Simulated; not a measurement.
Records of electronic-structure calculations.

## The stack of Bi2Te3 quintuple layer under 1T-BiTeI, shifted by two thirds of the diagonal between two gates

The cell holds 8 atoms: 4 Te, 3 Bi and 1 I. Its edges and angles: a = 4.379 Å, b = 4.379 Å, c = 58.390 Å, α = 90.0°, β = 90.0°, γ = 120.0°. Regions: layer 1: Bi2Te3 quintuple layer, 5 atoms (3 Te and 2 Bi); layer 2: 1T-BiTeI, 3 atoms (1 I, 1 Bi and 1 Te). Vacuum lies along c.

* method: plane-wave DFT, r2SCAN-D4, built-in PAW (and 1 further level or step)
* program: unnamed code
* settings of one run: cutoff 500 eV, 18×18×1 k-mesh, Fermi-Dirac occupations, smearing width 0.02585 eV, 2 layers, gates two, opposite, displacement field 0, PAW set soft 2, distance from the layer to a gate 4 Å
* cost: 8 runs, 69 min in all on 4 threads of Intel Xeon Platinum 8259CL at 2.50GHz (Skylake/Cascade Lake), shared host (the runs of this entry)
* notes: The program’s warnings: xc potential rough in thin density. Spin-orbit coupling is left out, which matters for the bands of elements this heavy.
* gap with uncharged gates: 1.21 eV
* electrostatic distance between the gates: 7.11 Å
* geometric distance between the gates: 22.7 Å
* gap at 4.34 V/nm: 1.26 eV

The gap goes from 1.21 to 1.26 eV at 4.3 V/nm. The layers screen the field: the voltage is that of a vacuum gap 15.6 Å narrower than the real distance.

[Hosts, paths, dates, database ids (printed as entryN), source tags and the programs' standing remarks are cut or masked in the printed files.]

[Maps of the electrostatic potential energy from the program leave out the sawtooth potential of an applied field or a dipole correction, so their vacuum need not be flat; planar profiles and work functions include it.]
